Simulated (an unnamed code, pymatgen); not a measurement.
# What cell gives these lines?

Radiation: Cu Kα (mean) X-rays, λ = 1.54184 Å. One phase. Its formula is LiBe2P2. Its calculated density is 2.09 g/cm³.

The pattern is calculated, not measured: kinematic powder X-ray diffraction, neutral independent atoms without anomalous dispersion, Lorentz-polarisation factor of an unpolarised beam without monochromator (pymatgen; no thermal factor). Listed are lines of intensity 0.5 or more between 5° and 80°.

```csv
2θ (°),d (Å),I
16.500,5.3725,14.2
26.195,3.4020,100.0
33.355,2.6863,17.2
35.394,2.5360,46.0
35.419,2.5343,91.2
39.285,2.2934,3.1
49.424,1.8441,49.5
49.442,1.8434,15.8
50.923,1.7932,31.2
53.901,1.7010,1.2
58.152,1.5864,17.2
62.248,1.4915,9.9
63.557,1.4639,30.1
63.605,1.4629,6.0
66.226,1.4112,11.0
70.056,1.3431,5.4
73.705,1.2854,9.5
74.886,1.2680,10.0
77.317,1.2341,0.5
```

**Task.** Index the lines, give the cell and say what the absences tell of the space group.

A cell with tetragonal axes accounts for every line: 1/d² = (h² + k²)/a² + l²/c². Least squares over the listed lines gives 1/a² = 0.077743 and 1/c² = 0.008661 Å⁻².

| 2θ (°) | 1/d² obs | hkl | 1/d² calc |
| --- | --- | --- | --- |
| 16.500 | 0.03464 | 002 | 0.03465 |
| 26.195 | 0.08640 | 101 | 0.08640 |
| 33.355 | 0.13858 | 004 | 0.13858 |
| 35.394 | 0.15548 | 110 | 0.15549 |
| 35.419 | 0.15569 | 103 | 0.15569 |
| 39.285 | 0.19013 | 112 | 0.19013 |
| 49.424 | 0.29407 | 114 | 0.29407 |
| 49.442 | 0.29427 | 105 | 0.29428 |
| 50.923 | 0.31097 | 200 | 0.31097 |
| 53.901 | 0.34562 | 202 | 0.34562 |
| 58.152 | 0.39737 | 211 | 0.39737 |
| 62.248 | 0.44955 | 204 | 0.44955 |
| 63.557 | 0.46666 | 213 | 0.46667 |
| 63.605 | 0.46729 | 116 | 0.46729 |
| 66.226 | 0.50215 | 107 | 0.50215 |
| 70.056 | 0.55433 | 008 | 0.55433 |
| 73.705 | 0.60525 | 215 | 0.60525 |
| 74.886 | 0.62194 | 220 | 0.62194 |
| 77.317 | 0.65659 | 222 | 0.65659 |

Cell: a = 3.5865 Å, c = 10.7450 Å; volume 138.2 Å³.

All indices obey h+k+l=2n, so the lattice is body-centred (I). The space group sets no further condition on zones or rows. Absences alone leave I4, I-4, I4/m, I422, I4mm, I-4m2, I-42m and I4/mmm; intensities must choose among them.

Z = ρV/(1.6605 M) = 2.09 × 138.2/(1.6605 × 86.91) = 2.00, so Z = 2.

The pattern was computed from this structure, LiBe2P2, I4/mmm (no. 139):

| site | atom | x | y | z |
| --- | --- | --- | --- | --- |
| 4e | P | 1/2 | 1/2 | 0.1323 |
| 4d | Be | 1/2 | 0 | 1/4 |
| 2a | Li | 0 | 0 | 0 |

A made-up structure: cell and coordinates come from a PBE relaxation of a made-up starting structure.

Run times and hardware (LiBe2P2), all on 4 threads of AMD EPYC 9B45 (Zen 5), shared host:

| program | run | level | atoms | k-mesh | cutoff | wall time |
| --- | --- | --- | --- | --- | --- | --- |
| pymatgen | X-ray powder pattern | – | – | – | – | 0.89 s |
| unnamed code | cell relaxation | PBE | 5 | 10×10×10 | 420 eV | 4.8 s |

[Logs are printed without paths, hosts, clocks, repeated set-up lines and the standing remarks that a program may print on its own settings, such as how far it seeks lower states.]

[A formula made up here can match a known compound.]
